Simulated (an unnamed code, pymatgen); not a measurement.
# Zn₂Bi, a series: Bi on site 1 exchanged with Zn on site 2

Space group Fd-3m (no. 227, origin choice 1), a = 7.7944 Å.

| site | atom | x | y | z |
| --- | --- | --- | --- | --- |
| 8b | Bi | 1/4 | 3/4 | 1/4 |
| 16c | Zn | 7/8 | 7/8 | 1/8 |

A made-up structure: cell and coordinates come from a PBEsol relaxation of a made-up starting structure.

Simulated with pymatgen: kinematic powder X-ray diffraction, neutral independent atoms without anomalous dispersion, Lorentz-polarisation factor of an unpolarised beam without monochromator; isotropic B of 0.89 Å² (Bi) and 1.06 Å² (Zn).

Radiation: Cu Kα1 X-rays, λ = 1.54056 Å; lines of intensity 0.1 or more. Sites are counted in the order of the table. The series: Bi on site 1 exchanged with Zn on site 2. At x = 0.2 the mixed sites hold 0.8 Bi, 0.2 Zn (multiplicity 8); 0.9 Zn, 0.1 Bi (multiplicity 16), and the other members scale with x.

Line positions don't change along the series; relative intensities do. Lines of equal d are named together, the strongest family first.

```
2θ (°)      hkl  x = 0   0.02   0.05    0.2
 19.71      111   20.6   18.9   16.5    6.8
 32.46      220   71.6   70.1   67.9   57.0
 38.27      311  100.0  100.0  100.0  100.0
 40.04      222   12.3   12.9   13.7   18.5
 46.57      400    1.4    1.2    0.9   <0.1
 51.03      331    5.4    5.0    4.4    1.9
 57.91      422   25.5   24.9   24.1   20.1
 61.80  511+333   29.0   29.0   28.9   28.9
 67.98      440   20.0   20.1   20.3   21.1
 71.56      531    4.0    3.7    3.3    1.4
 77.37      620   10.1    9.9    9.5    7.9
 80.79      533    9.1    9.1    9.1    9.0
 81.92      622    3.1    3.2    3.5    5.0
 86.42      444    0.4    0.4    0.3   <0.1
 89.78  551+711    2.4    2.2    1.9    0.9
```

Among lines that reach an intensity of 2 and stay in both lists, at x = 0.2 622 rises most in proportion (3.1 to 5.0) and 111 falls most (20.6 to 6.8). Each list is scaled to its own strongest line, so a change of that line moves all others; ratios of lines are what counts.

The contrast between Bi and Zn is 53 electrons for X-rays and 2.85 fm for neutrons (8.532 and 5.68 fm).

**Question.** A further sample has I(622) = 3.95 and I(111) = 12.84. What is x?

The ratio I(622)/I(111) runs 0.149 at 0, 0.172 at 0.02, 0.212 at 0.05, 0.731 at 0.2. The sample's 0.308 interpolates to 0.095 on a logarithmic scale of the ratio; the value used was 0.1.

The same ends with neutrons of λ = 2.0775 Å (no thermal factor), 2θ from 0° to 120°, the lines of either list (24 at most); a dash means under 0.1:

```
2θ (°)      hkl  x = 0    0.2
 26.69      111    0.1      -
 44.29      220   35.3   31.4
 52.46      311  100.0  100.0
 54.99      222   29.1   32.7
 64.43      400    1.1    2.1
 81.52      422   28.8   25.6
 87.66  511+333   67.5   67.5
 97.86      440   67.7   69.1
114.89      620   24.3   21.6
```

Measured cost of this study's runs, whether or not they are used above (Zn2Bi), all on 4 threads of Arm Neoverse V1, shared host:

| program | run | level | atoms | k-mesh | cutoff | runs | wall time |
| --- | --- | --- | --- | --- | --- | --- | --- |
| pymatgen | X-ray powder pattern | – | – | – | – | 5 | 1.9 s each |
| pymatgen | neutron powder pattern | – | – | – | – | 2 | 1.9 s each |
| unnamed code | cell relaxation | PBEsol | 6 | 6×6×6 | 420 eV | 1 | 7.6 s |

[Logs are printed without paths, hosts, clocks, repeated set-up lines and the standing remarks that a program may print on its own settings, such as how far it seeks lower states.]

[A formula made up here can match a known compound.]
